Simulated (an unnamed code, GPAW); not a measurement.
# Work function of a 7-layer slab of Pt(111) at several levels

How far do functional and basis move the work function of a 7-layer slab of Pt(111)?

Method: unnamed-code plane waves; slab in vacuum with a dipole correction, relaxation, in the first sound run; inputs show where later runs differ, in GPAW 26.7.0 and the unnamed code.

Most raw output is cut from this account.

### 1. The starting structure

The cell holds 7 atoms: 7 Pt. Its edges and angles: a = 2.772 Å, b = 2.772 Å, c = 27.579 Å, α = 90.0°, β = 90.0°, γ = 60.0°. Vacuum lies along c.

### 2. Relaxation

Forces are removed first; all later runs use this geometry. The lowest 3 atoms are held at bulk positions and keep their forces.

input.yaml

```yaml
crystal:
  lattice:
    - [2.7718585823, 0.0, 0.0]
    - [1.3859292911, 2.4004999479, 0.0]
    - [0.0, 0.0, 27.5792783313]
  atoms:
    - { symbol: Pt, position: [0.0, 0.0, 0.253813748] }
    - { symbol: Pt, position: [0.3333333333, 0.3333333333, 0.335875832] }
    - { symbol: Pt, position: [0.6666666667, 0.6666666667, 0.417937916] }
    - { symbol: Pt, position: [0.0, 0.0, 0.5] }
    - { symbol: Pt, position: [0.3333333333, 0.3333333333, 0.582062084] }
    - { symbol: Pt, position: [0.6666666667, 0.6666666667, 0.664124168] }
    - { symbol: Pt, position: [0.0, 0.0, 0.746186252] }
kpoints:
  mp_grid: { grid: [13, 13, 1] }
hamiltonian:
  xc: pbe
scf:
  occupations: { method: fermi_dirac, width: 0.1 }
efield:
  axis: 3
  dipole_correction: true
  ramp_width: 0.05
relax:
  f_tol: 0.02
  max_steps: 60
  constraints: [{ sites: [0, 1, 2] }]
output:
  write_potential: true
  write_density: true
  volumetric_format: npy
```

Run with:

```sh
dft run input.yaml --threads 4 --pin off --max-ram 8192MiB --backend cpu --events-out ev --progress --plain --runs-dir out
```

The job ended after 34 s (4 threads of Arm Neoverse V1, shared host; peak memory 0.69 GiB).

Relaxation path:

```
step  energy less that of the first step (eV)  largest force component (eV/Å)
   1                                   0.0000                          0.5563
   2                                  -0.0432                          0.3151
   3                                  -0.0565                          0.0249
   4                                  -0.0568                          0.0010
```

Forces are held to the 6 operations that the run works with; a distortion that breaks them can't arise in this run.

The atoms that moved most (Å):

```
atom     dx     dy     dz  length
 Pt7  0.000  0.000  0.266   0.266
 Pt6  0.000  0.000  0.181   0.181
 Pt5  0.000  0.000  0.122   0.122
 Pt4  0.000  0.000  0.060   0.060
```

Numbers from this step:

```yaml
free_energy: -87660.0578 eV
smearing_term_ts: 0.4220 eV
symmetry_operations: 6
upper_work_function: 5.710 eV
lower_work_function: 5.657 eV
dipole_along_the_normal: -0.001930 e·Å
dipole_field: -0.001903 V/Å
vacuum_level_above: 16.71 eV
vacuum_level_below: 16.66 eV
```

The electrostatic potential energy of an electron (with the applied field's), less the Fermi level, planar mean oscillates, so the rows of the table below give means over windows of 2.3 Å about each position, cut where the curve ends. Its maxima inside the range that stand out by 2 % of the span (Å: eV): 8.2: -0.453, 10.3: -0.618, 12.6: -0.0509, 15.1: -0.0874, 17.4: 0.00484, 19.7: 0.488. Its minima: 7.0: -24.1, 9.2: -24.2, 11.5: -24.3, 13.8: -24.2, 16.2: -24.2, 18.5: -24.3, 20.8: -24.1.

The electrostatic potential energy of an electron (with the applied field's), less the Fermi level, planar mean by z; means over each step:

```
z (Å)  electrostatic potential energy of an electron (with the applied field's), less the Fermi level, planar mean (eV)
 1.15                                                                                                              5.66
 3.45                                                                                                              5.64
 5.75                                                                                                             -1.87
 8.05                                                                                                             -12.3
10.35                                                                                                             -12.5
12.65                                                                                                             -11.7
14.95                                                                                                             -11.7
17.25                                                                                                             -11.6
19.55                                                                                                             -11.2
21.85                                                                                                             -4.91
24.15                                                                                                              5.68
26.45                                                                                                              5.71
```

The valence density, planar mean oscillates, so the rows of the table below give means over windows of 2.3 Å about each position, cut where the curve ends. Its maxima inside the range that stand out by 2 % of the span (Å: e/Å³): 7.0: 2.32, 9.2: 2.31, 11.5: 2.34, 13.8: 2.32, 16.2: 2.32, 18.5: 2.32, 20.8: 2.31. Its minima: 8.2: 0.327, 10.3: 0.327, 12.6: 0.299, 15.1: 0.302, 17.4: 0.298, 19.7: 0.286.

The valence density, planar mean by z; means over each step:

```
z (Å)  valence density, planar mean (e/Å³)
 1.15                                    0
 3.45                               5.9e-4
 5.75                                0.489
 8.05                                 1.21
10.35                                 1.21
12.65                                 1.15
14.95                                 1.15
17.25                                 1.15
19.55                                 1.13
21.85                                0.730
24.15                              0.00116
26.45                                    0
```

The relaxation lowered the energy of the cell by 0.0568 eV.

### 3. The slab's potential

The work function is the vacuum plateau of the electrostatic potential less the Fermi level; a dipole layer lets the two faces have plateaus of their own.

This step: GPAW, PAW setups; slab in vacuum (GPAW 26.7.0).

run.py

```python
import json
import numpy as np
from ase import Atoms
from gpaw import GPAW, PW

slab = Atoms(
    ['Pt', 'Pt', 'Pt', 'Pt', 'Pt', 'Pt', 'Pt'],
    positions=[
        [0.00000, 0.00000, 7.00000],
        [1.38593, 0.80017, 9.26321],
        [2.77186, 1.60033, 11.52643],
        [0.00000, 0.00000, 13.85008],
        [1.38593, 0.80017, 16.17456],
        [2.77186, 1.60033, 18.49731],
        [0.00000, 0.00000, 20.84480]],
    cell=[[2.77186, 0.0, 0.0], [1.38593, 2.4005, 0.0], [0.0, 0.0, 27.57928]],
    pbc=[True, True, False])

slab.calc = GPAW(mode=PW(400), xc='PBE', kpts={'size': (13, 13, 1), 'gamma': True},
                 occupations={'name': 'fermi-dirac', 'width': 0.1}, nbands='160%',
                 convergence={'density': 1e-05}, maxiter=200,
                 poissonsolver={'dipolelayer': 'xy'},
                 symmetry={'tolerance': 1e-3}, txt='slab.txt')
result = {}
energy = slab.get_potential_energy()
fermi = slab.calc.get_fermi_level()
v = slab.calc.get_electrostatic_potential().mean((0, 1)) - fermi
n = slab.calc.get_pseudo_density().mean((0, 1))
L = slab.cell[2, 2]
z = np.arange(len(v)) * L / len(v)
low, high = slab.positions[:, 2].min(), slab.positions[:, 2].max()
below, above = np.interp([low - 4.8, high + 4.8], z, v)
slopes = [np.interp(x, z, np.gradient(v, z)) for x in (low - 4.8, high + 4.8)]
eps = np.array([[slab.calc.get_eigenvalues(k, s) for k in range(len(slab.calc.get_ibz_k_points()))]
                for s in range(slab.calc.get_number_of_spins())]) - fermi
top, bottom = eps[eps < 0].max(), eps[eps > 0].min()
dipole = slab.get_dipole_moment()[2]
print(f'energy {energy:.4f} eV, Fermi level {fermi:.4f} eV, dipole {dipole:.5f} e A')
print(f'potential 4.8 A off the faces, from the Fermi level: lower {below:.4f} eV, upper {above:.4f} eV')
print(f'slope of the potential there: lower {slopes[0]:.5f}, upper {slopes[1]:.5f} eV/A')
print(f'nearest levels on the mesh: {top:.4f} and {bottom:.4f} eV')
print('magnetic moment', round(slab.get_magnetic_moment(), 3))
result.update(energy=energy, fermi=fermi, dipole=dipole, below=below, above=above, slopes=slopes, edges=[top, bottom],
              z=z.tolist(), v=v.tolist(), n=n.tolist(), positions=slab.positions.tolist(),
              forces=slab.get_forces(apply_constraint=False).tolist(), moments=slab.get_magnetic_moments().tolist())
json.dump(result, open('result.json', 'w'))
```

Run with:

```sh
OMP_NUM_THREADS=1 OPENBLAS_NUM_THREADS=1 python run.py
```

This step gave:

```
dipole along the normal                    : -0.001768 e·Å
levels nearest the Fermi level on the mesh : -0.006993, 0.01134 eV from the Fermi level
upper work function                        : 5.682 eV
lower work function                        : 5.632 eV
```

The electrostatic potential energy of an electron (without an applied field's), less the Fermi level, planar mean oscillates, so the rows of the table below give means over windows of 2.37 Å about each position, cut where the curve ends. Its maxima inside the range that stand out by 2 % of the span (Å: eV): 8.1: -0.327, 10.3: -0.568, 12.7: 0.0464, 15.0: 0.0539, 17.3: 0.0975, 19.7: 0.505. Its minima: 7.0: -27.0, 9.3: -27.2, 11.5: -27.2, 13.9: -27.0, 16.2: -27.1, 18.5: -27.0, 20.8: -26.7.

The electrostatic potential energy of an electron (without an applied field's), less the Fermi level, planar mean by z; means over each step:

z (Å), electrostatic potential energy of an electron (without an applied field's), less the Fermi level, planar mean (eV) and a bar from the least value:
```
     1.19        5.6 ##############################
     3.56        5.6 ##############################
     5.93       -4.3 ##############
     8.29      -12.6 
    10.67      -12.6 
    13.04      -11.8 #
    15.41      -11.8 #
    17.77      -11.7 #
    20.14      -11.2 ##
    22.52        2.8 #########################
    24.89        5.7 ##############################
    27.25        5.7 ##############################
```

The pseudo valence density, planar mean oscillates, so the rows of the table below give means over windows of 2.37 Å about each position, cut where the curve ends. Its maxima inside the range that stand out by 2 % of the span (Å: e/Å³): 6.9: 2.28, 9.3: 2.42, 11.4: 2.29, 13.8: 2.38, 16.2: 2.41, 18.5: 2.40, 20.9: 2.36. Its minima: 8.2: 0.323, 10.3: 0.323, 12.7: 0.295, 15.1: 0.299, 17.2: 0.304, 19.6: 0.286.

Pseudo valence density, planar mean against z; means over each step:

```
z (Å)  pseudo valence density, planar mean (e/Å³)
 1.19                                           0
 3.56                                      8.6e-4
 5.93                                       0.613
 8.29                                        1.11
10.67                                        1.09
13.04                                        1.04
15.41                                        1.04
17.77                                        1.04
20.14                                        1.02
22.52                                       0.145
24.89                                      1.6e-4
```

Force by atom:

```
atom  x (eV/Å)  y (eV/Å)  z (eV/Å)   size
 Pt1     0.000     0.000    -0.527  0.527
 Pt2     0.000     0.000     0.161  0.161
 Pt3     0.000     0.000     0.373  0.373
 Pt4     0.000     0.000     0.002  0.002
 Pt5     0.000     0.000    -0.001  0.001
 Pt6     0.000     0.000     0.008  0.008
 Pt7     0.000     0.000    -0.015  0.015
```

The potential is flat to 3.6e-4 eV/Å where it is read, so the vacuum is wide enough. The geometry is the other program's minimum; here the largest force on a free atom is 0.015 eV/Å.

### 4. Self-consistent run: xc = "vdW-DF2"

The same geometry under vdW-DF2, to see how far the functional moves the levels against the vacuum (the van der Waals functionals take revPBE setups).

run.py: that of step 3 with these lines changed.

```diff
@@ -18,3 +18,3 @@
 
-slab.calc = GPAW(mode=PW(400), xc='PBE', kpts={'size': (13, 13, 1), 'gamma': True},
+slab.calc = GPAW(mode=PW(400), xc='vdW-DF2', kpts={'size': (13, 13, 1), 'gamma': True},
                  occupations={'name': 'fermi-dirac', 'width': 0.1}, nbands='160%',
```

Numbers from this step:

* dipole along the normal: -0.001708 e·Å
* levels nearest the Fermi level on the mesh: -0.003112, 0.003729 eV from the Fermi level
* upper work function: 5.934 eV
* lower work function: 5.885 eV

The electrostatic potential energy of an electron (without an applied field's), less the Fermi level, planar mean oscillates, so the rows of the table below give means over windows of 2.37 Å about each position, cut where the curve ends. Its maxima inside the range that stand out by 2 % of the span (Å: eV): 8.1: -0.800, 10.3: -1.03, 12.7: -0.420, 15.0: -0.412, 17.3: -0.371, 19.7: 0.0280. Its minima: 7.0: -27.1, 9.3: -27.3, 11.5: -27.3, 13.9: -27.1, 16.2: -27.2, 18.5: -27.1, 20.8: -26.8.

The electrostatic potential energy of an electron (without an applied field's), less the Fermi level, planar mean by z; means over each step:

```
z (Å)  electrostatic potential energy of an electron (without an applied field's), less the Fermi level, planar mean (eV)
 1.19                                                                                                                5.89
 3.56                                                                                                                5.86
 5.93                                                                                                               -4.32
 8.29                                                                                                               -12.9
10.67                                                                                                               -12.8
13.04                                                                                                               -12.1
15.41                                                                                                               -12.0
17.77                                                                                                               -12.0
20.14                                                                                                               -11.5
22.52                                                                                                                2.85
24.89                                                                                                                5.93
27.25                                                                                                                5.93
```

The pseudo valence density, planar mean oscillates, so the rows of the table below give means over windows of 2.37 Å about each position, cut where the curve ends. Its maxima inside the range that stand out by 2 % of the span (Å: e/Å³): 6.9: 2.29, 9.3: 2.43, 11.4: 2.30, 13.8: 2.38, 16.2: 2.42, 18.5: 2.41, 20.9: 2.37. Its minima: 8.2: 0.314, 10.3: 0.314, 12.7: 0.286, 15.1: 0.290, 17.2: 0.296, 19.6: 0.278.

The pseudo valence density, planar mean by z; means over each step:

```
z (Å)  pseudo valence density, planar mean (e/Å³)
 1.19                                      2.8e-6
 3.56                                     0.00108
 5.93                                       0.613
 8.29                                        1.11
10.67                                        1.09
13.04                                        1.04
15.41                                        1.04
17.77                                        1.04
20.14                                        1.02
22.52                                       0.145
24.89                                      2.2e-4
```

Force by atom:

```
atom  x (eV/Å)  y (eV/Å)  z (eV/Å)  size
 Pt1      0.00      0.00     -1.82  1.82
 Pt2      0.00      0.00      0.15  0.15
 Pt3      0.00      0.00      0.45  0.45
 Pt4      0.00      0.00      0.00  0.00
 Pt5      0.00      0.00      0.00  0.00
 Pt6      0.00      0.00      0.05  0.05
 Pt7      0.00      0.00      1.17  1.17
```

The upper face's work function is 5.934 eV, against 5.682 eV in the first plane-wave PBE run at this geometry.

### 5. Self-consistent run: xc = "LDA"

The same geometry under LDA, to see how far the functional moves the levels against the vacuum.

run.py: that of step 4 with these lines changed.

```diff
@@ -18,3 +18,3 @@
 
-slab.calc = GPAW(mode=PW(400), xc='vdW-DF2', kpts={'size': (13, 13, 1), 'gamma': True},
+slab.calc = GPAW(mode=PW(400), xc='LDA', kpts={'size': (13, 13, 1), 'gamma': True},
                  occupations={'name': 'fermi-dirac', 'width': 0.1}, nbands='160%',
```

Numbers from this step:

```yaml
dipole_along_the_normal: -0.001831 e·Å
levels_nearest_the_fermi_level_on_the_mesh: -0.004778, 0.009330 eV from the Fermi level
upper_work_function: 6.069 eV
lower_work_function: 6.017 eV
```

The electrostatic potential energy of an electron (without an applied field's), less the Fermi level, planar mean oscillates, so the rows of the table below give means over windows of 2.37 Å about each position, cut where the curve ends. Its maxima inside the range that stand out by 2 % of the span (Å: eV): 8.1: 0.0706, 10.3: -0.175, 12.7: 0.438, 15.0: 0.446, 17.3: 0.491, 19.7: 0.902. Its minima: 7.0: -26.7, 9.3: -26.9, 11.5: -26.9, 13.9: -26.7, 16.2: -26.8, 18.5: -26.7, 20.8: -26.4.

The electrostatic potential energy of an electron (without an applied field's), less the Fermi level, planar mean by z; means over each step:

```
z (Å)  electrostatic potential energy of an electron (without an applied field's), less the Fermi level, planar mean (eV)
 1.19                                                                                                                6.02
 3.56                                                                                                                6.00
 5.93                                                                                                               -3.97
 8.29                                                                                                               -12.2
10.67                                                                                                               -12.2
13.04                                                                                                               -11.5
15.41                                                                                                               -11.4
17.77                                                                                                               -11.3
20.14                                                                                                               -10.9
22.52                                                                                                                3.14
24.89                                                                                                                6.07
27.25                                                                                                                6.07
```

The upper face's work function is 6.069 eV, against 5.682 eV in the first plane-wave PBE run at this geometry.

### 6. Self-consistent run: xc = "revPBE"

The same geometry under revPBE, to see how far the functional moves the levels against the vacuum.

run.py: that of step 5 with these lines changed.

```diff
@@ -18,3 +18,3 @@
 
-slab.calc = GPAW(mode=PW(400), xc='LDA', kpts={'size': (13, 13, 1), 'gamma': True},
+slab.calc = GPAW(mode=PW(400), xc='revPBE', kpts={'size': (13, 13, 1), 'gamma': True},
                  occupations={'name': 'fermi-dirac', 'width': 0.1}, nbands='160%',
```

This step gave:

```
dipole along the normal                    : -0.001763 e·Å
levels nearest the Fermi level on the mesh : -0.006722, 0.01061 eV from the Fermi level
upper work function                        : 5.540 eV
lower work function                        : 5.489 eV
```

The upper face's work function is 5.540 eV, against 5.682 eV in the first plane-wave PBE run at this geometry.

(Part 1 of 2 ends here.)

[Logs are printed without paths, hosts, clocks, repeated set-up lines and the standing remarks that a program may print on its own settings, such as how far it seeks lower states.]

[Hosts, paths, dates, database ids (printed as entryN), source tags and the programs' standing remarks are cut or masked in the printed files.]
